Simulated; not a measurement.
# YI3 monolayer in a perpendicular field

Wanted: the out-of-plane response of the YI3 monolayer. A positive field points along +c.

Main program and level: unnamed code; plane-wave DFT, PBE-D3(BJ), built-in PAW (set soft_1); PAW set soft_1.

## Step 1: The structure

The cell holds 8 atoms: 6 I and 2 Y. Cell: a = 8.093 Å, b = 8.093 Å, c = 38.390 Å, α = 90.0°, β = 90.0°, γ = 120.0°. Vacuum lies along c.

## Step 2: Relaxing the slab

The starting cell is a guess, so the in-plane lattice and the atoms are relaxed first, with the slab cut off from its images along the normal.

Contents of input.yaml:

```yaml
crystal:
  lattice:
    - [8.0925, 0.0, 0.0]
    - [-4.04625, 7.0083105801, 0.0]
    - [0.0, 0.0, 38.3901799999]
  atoms:
    - { symbol: I, position: [0.64, 0.0, 0.4519384905] }
    - { symbol: I, position: [0.0, 0.64, 0.4519384905] }
    - { symbol: I, position: [0.36, 0.36, 0.4519384905] }
    - { symbol: "Y", position: [0.3333333333, 0.6666666667, 0.5] }
    - { symbol: "Y", position: [0.6666666667, 0.3333333333, 0.5] }
    - { symbol: I, position: [0.36, 0.0, 0.5480615095] }
    - { symbol: I, position: [0.0, 0.36, 0.5480615095] }
    - { symbol: I, position: [0.64, 0.64, 0.5480615095] }
  periodic: [true, true, false]
kpoints:
  mp_grid: { grid: [6, 6, 1] }
hamiltonian:
  xc: pbe
  dispersion: d3bj
  pseudopotentials: { kind: paw, paw: { folder: soft_1 } }
scf:
  occupations: { method: fermi_dirac, width: 0.05 }
  convergence: { dr2_threshold: 1.0e-09 }
relax:
  f_tol: 0.004
  max_steps: 90
  cell: {}
output:
  write_potential: true
  write_density: true
  volumetric_format: npy
```

Command:

```bash
$ dft run input.yaml --threads 4 --pin off --max-ram 6144MiB --backend cpu --events-out ev --progress --plain --runs-dir out
```

Numbers of over 12 decimals in the logs are rounded to 6 here.

The log of the run:

```text
Warning: relax.cell: scf.convergence.dr2_threshold = 1e-9 eV is looser than the 4.26846446482e-10 eV advised for a relaxation that steers and ends on the stress (1e-10 eV for each atom of the cell: 8, times the square of relax.cell.stress_2d_tol = 0.05 N/m over 13.7 Å (the atoms' height at the walk's start and 5 Å past either face), 3.652e-2 GPa, over a crystal's default 0.05). What an SCF threshold leaves in a stress goes as its square root, and in the free energy as the threshold itself, and one threshold admits the most on a small cell: [figures from the program's tests cut] Set scf.convergence.dr2_threshold to 4.26846446482e-10 eV or tighter. [rest of the remark cut]
Engine: dft, aarch64-unknown-linux-gnu
Pseudopotentials: kind: paw
Pseudopotential: I, paw, valence charge 17, recommended cutoff 420 eV (normal), soft_1/I.paw
Pseudopotential: Y, paw, valence charge 11, recommended cutoff 420 eV (normal), soft_1/Y.paw
Functional definition: PBE
  parameter kappa = 0.804
  parameter beta = 0.066725
  exchange = pbe_x(kappa = kappa, mu = beta*pi^2/3)
  correlation = pbe_c(beta = beta)
Crystal: 8 atoms, lattice volume = 2177.290 Å³
Basis set: ecut = 420 eV, 42747 PW (Γ), exchange–correlation on 120×120×540 points (8 copies of the dense FFT grid, shifted against one another)
Bands: 75, of which v1, the nominal top of the filled ones, is band 62 counted from 1 (61 counted from 0)
Symmetry: 12 space group operations
Space group: P-31m (ITA 162), of the structure as read, at distance tolerance 1.3e-4 Å
k-points: 7 of 36
Non-local potential: I, projectors of the file, l = 0: 2, l = 1: 2, l = 2: 2, l = 3: 1
Non-local potential: Y, projectors of the file, l = 0: 3, l = 1: 2, l = 2: 2, l = 3: 1
PAW form: soft (Blöchl's): semilocal exchange-correlation on the pseudo side does not see the compensation charge
PAW one-centre angular grid: I, 590 points (default); XC on 64 Gauss nodes
PAW one-centre angular grid: Y, 590 points (default); XC on 64 Gauss nodes
Initial density: superposition of atomic densities (neutral atoms: chi_scale 0, normalization atom)
Initial wavefunctions: pseudopotential atomic-orbital guess
Functional: x = pbe(κ = 0.804, μ = 0.219515), c = pbe(β = 0.066725)
iter 1 solved again at ethr=2.31e-3 eV; its pass at ethr=3.10e-3 eV (dr2=2.86e0 eV) is discarded
SCF iter   1: F=—  HF=-52788.526516 eV  |F-HF|=—  |Δ(HF+E_count)|=         —  Δρ=7.16e-3  dr2=2.79e0  ethr=2.31e-3  ⟨swp⟩=1.1  Hψ=3339  notcnv=0
preconditioner: auto → Resta (q_TF=auto, 1.692 Å⁻¹)  ε∞=1.4  [insulator: Δε(μ)=3.767 eV  Ē_g=8.370 eV  σ=0.050 eV  W_gap=1.00  n_scr=176 (ndim 8)  ℏωp=5.5 eV  f_vac=0.798  D(μ)=0.00/eV (n_scr^D=0)  ε∞_Penn≈1.4  vacuum switching on, ρ_ref=5.1e-3 e/Å³]
SCF iter   2: F=—  HF=-52787.921343 eV  |F-HF|=—  |Δ(HF+E_count)|=   6.05e-1  Δρ=3.57e-3  dr2=4.55e-1  ethr=2.25e-3  ⟨swp⟩=4.4  Hψ=1016  notcnv=0
SCF iter   3: F=—  HF=-52787.886991 eV  |F-HF|=—  |Δ(HF+E_count)|=   3.44e-2  Δρ=1.90e-3  dr2=1.13e-1  ethr=3.67e-4  ⟨swp⟩=4.7  Hψ=1129  notcnv=0  defer=35
SCF iter   4: F=—  HF=-52787.891031 eV  |F-HF|=—  |Δ(HF+E_count)|=   4.04e-3  Δρ=7.57e-4  dr2=1.08e-2  ethr=9.14e-5  ⟨swp⟩=3.0  Hψ=736  notcnv=0  defer=49
SCF iter   5: F=—  HF=-52787.896043 eV  |F-HF|=—  |Δ(HF+E_count)|=   5.01e-3  Δρ=1.73e-4  dr2=4.31e-4  ethr=8.71e-6  ⟨swp⟩=2.7  Hψ=735  notcnv=0  defer=49
SCF iter   6: F=—  HF=-52787.896475 eV  |F-HF|=—  |Δ(HF+E_count)|=   4.32e-4  Δρ=4.08e-5  dr2=3.80e-5  ethr=3.47e-7  ⟨swp⟩=3.3  Hψ=802  notcnv=0  defer=49
SCF iter   7: F=—  HF=-52787.896506 eV  |F-HF|=—  |Δ(HF+E_count)|=   3.01e-5  Δρ=7.16e-6  dr2=9.12e-7  ethr=3.07e-8  ⟨swp⟩=2.9  Hψ=964  notcnv=0  defer=49
SCF iter   8: F=—  HF=-52787.896648 eV  |F-HF|=—  |Δ(HF+E_count)|=   1.42e-4  Δρ=2.45e-6  dr2=9.16e-8  ethr=7.35e-10  ⟨swp⟩=3.7  Hψ=1115  notcnv=0  defer=49
SCF iter   9: F=—  HF=-52787.896648 eV  |F-HF|=—  |Δ(HF+E_count)|=   1.95e-7  Δρ=3.55e-7  dr2=3.16e-9  ethr=7.38e-11  ⟨swp⟩=3.4  Hψ=1054  notcnv=0  defer=49
SCF iter  10: F=-52787.896648 eV  HF=-52787.896648 eV  |F-HF|=2.33e-10  |Δ(HF+E_count)|=   3.01e-9  Δρ=1.40e-7  dr2=3.81e-10  ethr=1.00e-12  ⟨swp⟩=10.4  Hψ=3237  notcnv=0
SCF 1 converged in 10 iterations: F = -52787.896648 eV  dr2 = 3.81e-10
  greatest PAW one-centre occupation: 0.999 electrons in one spin orbital (limit 2), on the I atom at site 5 (counted from 0), in its partial waves of l = 2
relax step   1: F+E_penalty+E_count = -52787.89664787 eV  Δ(F+E_penalty+E_count) = +0.000e0 eV  max|allowed force component| = 6.626e-1 eV/Å  Δτ_max = 0.0000 Å  P = -2.488 N/m  Ω = 2177.290 Å³  fix = [c, alpha, beta]  reactions: c -0.000 N/m  (10 SCF iters, accepted)
Crystal: 8 atoms, lattice volume = 2108.861 Å³
Basis set: ecut = 420 eV, 41151 PW (Γ), exchange–correlation on 120×120×540 points (8 copies of the dense FFT grid, shifted against one another)
Initial density: handed on by an earlier stage of this run
Initial wavefunctions: those handed on with the density
iter 1 solved again at ethr=4.97e-4 eV; its pass at ethr=3.10e-3 eV (dr2=6.16e-1 eV) is discarded
SCF iter   1: F=—  HF=-52788.569391 eV  |F-HF|=—  |Δ(HF+E_count)|=         —  Δρ=2.94e-3  dr2=6.37e-1  ethr=4.97e-4  ⟨swp⟩=4.1  Hψ=2801  notcnv=0
preconditioner: auto → Resta (q_TF=auto, 1.701 Å⁻¹)  ε∞=1.5  [insulator: Δε(μ)=2.991 eV  Ē_g=8.008 eV  σ=0.050 eV  W_gap=1.00  n_scr=164 (ndim 8)  ℏωp=5.6 eV  f_vac=0.810  D(μ)=0.00/eV (n_scr^D=0)  ε∞_Penn≈1.5  vacuum switching on, ρ_ref=4.7e-3 e/Å³]
SCF iter   2: F=—  HF=-52788.462569 eV  |F-HF|=—  |Δ(HF+E_count)|=   1.07e-1  Δρ=1.39e-3  dr2=1.54e-1  ethr=4.97e-4  ⟨swp⟩=5.4  Hψ=1301  notcnv=0  defer=14
SCF iter   3: F=—  HF=-52788.426775 eV  |F-HF|=—  |Δ(HF+E_count)|=   3.58e-2  Δρ=5.98e-4  dr2=4.85e-3  ethr=1.24e-4  ⟨swp⟩=4.3  Hψ=950  notcnv=0  defer=21
SCF iter   4: F=—  HF=-52788.426873 eV  |F-HF|=—  |Δ(HF+E_count)|=   9.78e-5  Δρ=1.04e-4  dr2=3.20e-4  ethr=3.91e-6  ⟨swp⟩=2.4  Hψ=785  notcnv=0  defer=21
SCF iter   5: F=—  HF=-52788.426828 eV  |F-HF|=—  |Δ(HF+E_count)|=   4.50e-5  Δρ=2.58e-5  dr2=1.40e-5  ethr=2.58e-7  ⟨swp⟩=3.1  Hψ=825  notcnv=0  defer=21
SCF iter   6: F=—  HF=-52788.426845 eV  |F-HF|=—  |Δ(HF+E_count)|=   1.73e-5  Δρ=8.51e-6  dr2=1.18e-6  ethr=1.13e-8  ⟨swp⟩=3.7  Hψ=1096  notcnv=0  defer=21
SCF iter   7: F=—  HF=-52788.426983 eV  |F-HF|=—  |Δ(HF+E_count)|=   1.38e-4  Δρ=1.94e-6  dr2=1.04e-7  ethr=9.53e-10  ⟨swp⟩=4.0  Hψ=1120  notcnv=0  defer=21
SCF iter   8: F=—  HF=-52788.426983 eV  |F-HF|=—  |Δ(HF+E_count)|=   1.22e-7  Δρ=3.86e-7  dr2=3.18e-9  ethr=8.40e-11  ⟨swp⟩=3.4  Hψ=1074  notcnv=0  defer=21
[...]
SCF iter   6: F=—  HF=-52788.541682 eV  |F-HF|=—  |Δ(HF+E_count)|=   1.47e-4  Δρ=1.43e-6  dr2=3.26e-8  ethr=9.62e-10  ⟨swp⟩=3.7  Hψ=1210  notcnv=0
SCF iter   7: F=—  HF=-52788.541682 eV  |F-HF|=—  |Δ(HF+E_count)|=   4.81e-8  Δρ=5.35e-7  dr2=4.62e-9  ethr=2.63e-11  ⟨swp⟩=3.4  Hψ=1020  notcnv=0
SCF iter   8: F=-52788.541682 eV  HF=-52788.541682 eV  |F-HF|=1.53e-9  |Δ(HF+E_count)|=   1.24e-8  Δρ=1.35e-7  dr2=3.35e-10  ethr=1.00e-12  ⟨swp⟩=11.0  Hψ=3437  notcnv=0
SCF 3 converged in 8 iterations: F = -52788.541682 eV  dr2 = 3.35e-10
  greatest PAW one-centre occupation: 0.999 electrons in one spin orbital (limit 2), on the I atom at site 6 (counted from 0), in its partial waves of l = 2
relax step   3: F+E_penalty+E_count = -52788.54168181 eV  Δ(F+E_penalty+E_count) = -1.147e-1 eV  max|allowed force component| = 6.246e-2 eV/Å  Δτ_max = 0.0473 Å  P = -0.588 N/m  Ω = 2032.970 Å³  energy of the carried Pulay correction = +1.129e-3 eV  fix = [c, alpha, beta]  reactions: c -0.000 N/m  (8 SCF iters, accepted)
[...]
relax step   4: F+E_penalty+E_count = -52788.66334458 eV  Δ(F+E_penalty+E_count) = -1.217e-1 eV  max|allowed force component| = 3.750e-2 eV/Å  Δτ_max = 0.1560 Å  P = +0.226 N/m  Ω = 1835.665 Å³  energy of the carried Pulay correction = +2.805e-3 eV  fix = [c, alpha, beta]  reactions: c +0.000 N/m  (9 SCF iters, accepted)
[...]
relax step   5: F+E_penalty+E_count = -52788.66559578 eV  Δ(F+E_penalty+E_count) = -2.251e-3 eV  max|allowed force component| = 2.735e-2 eV/Å  Δτ_max = 0.0317 Å  P = -0.077 N/m  Ω = 1858.265 Å³  energy of the carried Pulay correction = +2.605e-3 eV  fix = [c, alpha, beta]  reactions: c -0.000 N/m  (8 SCF iters, accepted)
[...]
relax step   6: F+E_penalty+E_count = -52788.66702627 eV  Δ(F+E_penalty+E_count) = -1.430e-3 eV  max|allowed force component| = 1.975e-3 eV/Å  Δτ_max = 0.0202 Å  P = +0.000 N/m  Ω = 1856.626 Å³  energy of the carried Pulay correction = +2.619e-3 eV  fix = [c, alpha, beta]  reactions: c +0.000 N/m  (8 SCF iters, accepted)
Basis set: ecut = 420 eV, 36333 PW (Γ), exchange–correlation on 100×100×540 points (8 copies of the dense FFT grid, shifted against one another)
Initial wavefunctions: pseudopotential atomic-orbital guess (no wavefunctions were taken with the density)
iter 1 solved again at ethr=5.04e-7 eV; its pass at ethr=3.10e-3 eV (dr2=6.25e-4 eV) is discarded
SCF iter   1: F=—  HF=-52788.664452 eV  |F-HF|=—  |Δ(HF+E_count)|=         —  Δρ=4.24e-5  dr2=6.62e-6  ethr=5.04e-7  ⟨swp⟩=5.1  Hψ=4642  notcnv=0
preconditioner: auto → Resta (q_TF=auto, 1.738 Å⁻¹)  ε∞=1.5  [insulator: Δε(μ)=2.846 eV  Ē_g=8.352 eV  σ=0.050 eV  W_gap=1.00  n_scr=152 (ndim 8)  ℏωp=6.0 eV  f_vac=0.801  D(μ)=0.00/eV (n_scr^D=0)  ε∞_Penn≈1.5  vacuum switching on, ρ_ref=5.1e-3 e/Å³]
SCF iter   2: F=—  HF=-52788.664347 eV  |F-HF|=—  |Δ(HF+E_count)|=   1.05e-4  Δρ=1.98e-5  dr2=1.34e-6  ethr=5.34e-9  ⟨swp⟩=3.0  Hψ=1098  notcnv=0
SCF iter   3: F=—  HF=-52788.664352 eV  |F-HF|=—  |Δ(HF+E_count)|=   4.79e-6  Δρ=6.45e-6  dr2=1.04e-6  ethr=1.08e-9  ⟨swp⟩=4.0  Hψ=1129  notcnv=0
SCF iter   4: F=—  HF=-52788.664352 eV  |F-HF|=—  |Δ(HF+E_count)|=   1.51e-7  Δρ=1.97e-6  dr2=1.80e-8  ethr=8.35e-10  ⟨swp⟩=2.0  Hψ=650  notcnv=0
SCF iter   5: F=—  HF=-52788.664352 eV  |F-HF|=—  |Δ(HF+E_count)|=   5.26e-8  Δρ=3.70e-7  dr2=2.28e-9  ethr=1.45e-11  ⟨swp⟩=3.1  Hψ=1146  notcnv=0
SCF iter   6: F=-52788.664352 eV  HF=-52788.664352 eV  |F-HF|=1.16e-10  |Δ(HF+E_count)|=  7.71e-10  Δρ=9.62e-8  dr2=1.02e-10  ethr=1.00e-12  ⟨swp⟩=20.1  Hψ=3893  notcnv=0
SCF 7 converged in 6 iterations: F = -52788.664352 eV  dr2 = 1.02e-10
relax step   7: F+E_penalty+E_count = -52788.66435197 eV  Δ(F+E_penalty+E_count) = +2.674e-3 eV  max|allowed force component| = 2.024e-3 eV/Å  Δτ_max = 0.0000 Å  P = -0.001 N/m  Ω = 1856.626 Å³  fix = [c, alpha, beta]  reactions: c -0.000 N/m  stress off target by 1.19e-3 N/m on what of the cell is left free  SCF on the basis re-selected at this cell (its energy is not comparable with the rows above)  (6 SCF iters)
basis re-selected at this cell: Δ(F+E_penalty+E_count) = +2.674e-3 eV, ΔP = -0.002 N/m vs the last step (what re-selecting the basis moved, of the pressure what is left beyond the Pulay correction that the steps carried, after the strain that the cell walked since its last selection, with what the two solves' SCF thresholds leave and, on support functions, any second-order correction that the steps lacked; it is no measure of the basis error at this ecutwfc). The dense FFT grid was sized anew with the basis: this SCF ran on 50×50×270 points, the steps before it on 60×60×270, so part of this shift can come from that change (see relax.cell in the input reference). [rest of the remark cut]
SCF converged after 6 iterations
Free energy (F): -52788.664352 eV
Harris-Foulkes:  -52788.664352 eV  (|F-HF|=1.16e-10)
Internal energy: -52788.664352 eV  (E = F + TS)
E sigma→0 (E₀):  -52788.664352 eV
Fermi energy:    -5.030362 eV
--- Per-component energies (eV) ---
  E_band       = -4017.031160
  E_kinetic    = 1584.307434
  E_local      = -235694.005914  (includes V_loc(G=0)·N_el)
  E_nonlocal   = 746.776616
  E_hartree    = 116238.122376
  E_xc         = -1005.021142
  E_vxc        = -1077.330655  (∫ρ·V_xc dr)
  E_paw        = -34336.443104  (= ΣΔE_a)
  E_vpaw       = -2053.007278  (= ΣTr[D̂ρ^β])
  E_aug_tail   = -0.014891  (compensation charges beyond the density's cutoff)
  E_ewald      = 99679.285444
  E_disp       = -1.671172  (pairwise vdW)
  E_smearing   = -0.000000  (= −TS)
  E_closure    = -0.000000  (closes the sum)
  Σ components = -52788.664352   (vs F -52788.664352, Δ=0.00e0)
--- Forces (eV/Å), atoms counted from 1 ---
  atom   1  I      0.00142390    -0.00000000    -0.00202400
  atom   2  I     -0.00071195     0.00123313    -0.00202400
  atom   3  I     -0.00071195    -0.00123313    -0.00202400
  atom   4  Y      0.00000000     0.00000000     0.00000000
  atom   5  Y     -0.00000000    -0.00000000     0.00000000
  atom   6  I     -0.00142390     0.00000000     0.00202400
  atom   7  I      0.00071195    -0.00123313     0.00202400
  atom   8  I      0.00071195     0.00123313     0.00202400
  max |Σ_I F_I| component: 2.17e-18 eV/Å
--- 2D stress c σ (N/m, compression-positive) ---
       -0.001189      -0.000000      -0.000000
        0.000000      -0.001189       0.000000
       -0.000000       0.000000      -0.000000
  P = ½ c Tr σ = -0.0012 N/m
--- Band table (eV; the first three rows and the last of 7) ---
  k-point 0: bands = [... 58 lower, -6.7078, -6.7078, -6.4435, -6.4435, -3.0834, -3.0633, -3.0633, -2.8474, ... 9 higher]
  k-point 1: bands = [... 58 lower, -6.7725, -6.7268, -6.7033, -6.5059, -3.1926, -3.1520, -3.0754, -2.6766, ... 9 higher]
  k-point 2: bands = [... 58 lower, -7.0467, -6.7956, -6.7468, -6.5840, -3.4408, -3.2897, -3.1042, -2.6552, ... 9 higher]
  k-point 6: bands = [... 58 lower, -6.9191, -6.9191, -6.7045, -6.7045, -3.5199, -3.5199, -3.3653, -2.4990, ... 9 higher]
  ° read free of the cell's end (the report's vacuum.weakly_bound_levels)
--- Relaxed structure (6 steps of the walk, 6 accepted, 1 SCFs on fresh bases) ---
  F+E_penalty+E_count = -52788.66435197 eV   max|allowed force component| = 2.024e-3 eV/Å   (the final SCF, on the basis selected at the relaxed cell)
  cell:  # Å, volume = 1856.6259 Å³
    - [7.472860, 0, 0]
    - [-3.736430, 6.471686, 0]
    - [0, 0, 38.3901799999]
  atoms:
    - { symbol: I, position: [0.657825, -3.2423382431746183e-19, 0.454148] }
    - { symbol: I, position: [5.551115123125783e-17, 0.657825, 0.454148] }
    - { symbol: I, position: [0.342175, 0.342175, 0.454148] }
    - { symbol: Y, position: [0.333333, 0.666667, 0.5] }
    - { symbol: Y, position: [0.666667, 0.333333, 0.5] }
    - { symbol: I, position: [0.342175, 5.717575971507274e-19, 0.545852] }
    - { symbol: I, position: [5.551115123125783e-17, 0.342175, 0.545852] }
    - { symbol: I, position: [0.657825, 0.657825, 0.545852] }
```

Run time: 91 s. Hardware: 4 threads of Arm Neoverse V2, shared host; peak memory 3.9 GiB.

Relaxation path:

| step | energy less that of the first step (eV) | largest force component (eV/Å) | volume (Å³) |
| --- | --- | --- | --- |
| 1 | 0.0000 | 0.6626 | 2177.29 |
| 2 | -0.5303 | 0.1123 | 2108.86 |
| 3 | -0.6450 | 0.0625 | 2032.97 |
| 4 | -0.7667 | 0.0375 | 1835.66 |
| 5 | -0.7689 | 0.0273 | 1858.27 |
| 6 | -0.7704 | 0.0020 | 1856.63 |
| 7* | -0.7677 | 0.0020 | 1856.63 |

Relaxation steps marked * repeat the geometry before them on a plane-wave basis chosen anew for their cell, so energy and pressure can jump there.

Forces are held to the 12 operations that the run works with; a distortion that breaks them can't arise in this run.

| cell as run | before | after | change |
| --- | --- | --- | --- |
| a (Å) | 8.093 | 7.473 | -7.7 % |
| b (Å) | 8.093 | 7.473 | -7.7 % |

The atoms that moved most (Å, along periodic axes as changes of fractional coordinates times the final cell, across vacuum about the mean position):

| atom | dx | dy | dz | length |
| --- | --- | --- | --- | --- |
| I2 | -0.067 | 0.115 | 0.085 | 0.158 |
| I1 | 0.133 | 0.000 | 0.085 | 0.158 |
| I8 | 0.067 | 0.115 | -0.085 | 0.158 |
| I3 | -0.067 | -0.115 | 0.085 | 0.158 |
| I6 | -0.133 | 0.000 | -0.085 | 0.158 |
| I7 | 0.067 | -0.115 | -0.085 | 0.158 |

This step gave:

- gap on the k-mesh: 2.847 eV

The lattice constant a goes from 8.093 to 7.473 Å.

(Continued in part 2 of 2.)

[Logs are printed without paths, hosts, clocks, repeated set-up lines and the standing remarks that a program may print on its own settings, such as how far it seeks lower states.]

[Hosts, paths, dates, database ids (printed as entryN), source tags and the programs' standing remarks are cut or masked in the printed files.]

[Maps of the electrostatic potential energy from the program leave out the sawtooth potential of an applied field or a dipole correction, so their vacuum need not be flat; planar profiles and work functions include it.]
